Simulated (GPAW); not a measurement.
Computed results, one entry a study.

```cif
data_tage2p4
_symmetry_space_group_name_H-M 'P 1'
_symmetry_Int_Tables_number 1
_cell_length_a 3.6198
_cell_length_b 3.6198
_cell_length_c 27.7303
_cell_angle_alpha 90.000
_cell_angle_beta 90.000
_cell_angle_gamma 120.000
_cell_volume 314.68
loop_
_atom_site_label
_atom_site_type_symbol
_atom_site_fract_x
_atom_site_fract_y
_atom_site_fract_z
_atom_site_occupancy
P1 P 0.00000 0.00000 0.32455 1
Ge2 Ge 0.33333 0.66667 0.36328 1
P3 P 0.33333 0.66667 0.44854 1
Ta4 Ta 0.00000 0.00000 0.50000 1
P5 P 0.33333 0.66667 0.55146 1
Ge6 Ge 0.33333 0.66667 0.63672 1
P7 P 0.00000 0.00000 0.67545 1
_calc_subject 'STM contrast on TaGe2P4 monolayer'
_calc_method 'GPAW, PAW setups; slab in vacuum (and 1 further level or step)'
_calc_program 'GPAW 26.7.0'
_calc_settings_of_one_run 'mode pw, cutoff 400 eV, PBE, k mesh (9, 9), fermi-dirac smearing, smearing width 0.05 eV, nbands 200, dipole on, probe 6.8 Å, height 4 Å, vac 9 Å, STM (-0.5, 0.5) V, collinear spin, starting moments 0 0 0 1 0 0 0 μB'
_calc_cost '2 runs, 63 min in all on 1 thread of Arm Neoverse V2, shared host (the runs of this entry)'
_calc_notes 'One magnetic start was tried; another order may lie lower. The layer’s cell and atoms come from the relaxation; spin-orbit coupling and temperature are left out.'
_calc_work_function_both_faces '5.39 eV'
_calc_dipole_along_the_normal '0.0020 e Å, near the numerical noise'
_calc_corrugation_at_minus_0p5_v '0.291 Å'
_calc_corrugation_at_0p5_v '0.118 Å'
```

[Logs are printed without paths, hosts, clocks, repeated set-up lines and the standing remarks that a program may print on its own settings, such as how far it seeks lower states.]

[Hosts, paths, dates, database ids (printed as entryN), source tags and the programs' standing remarks are cut or masked in the printed files.]
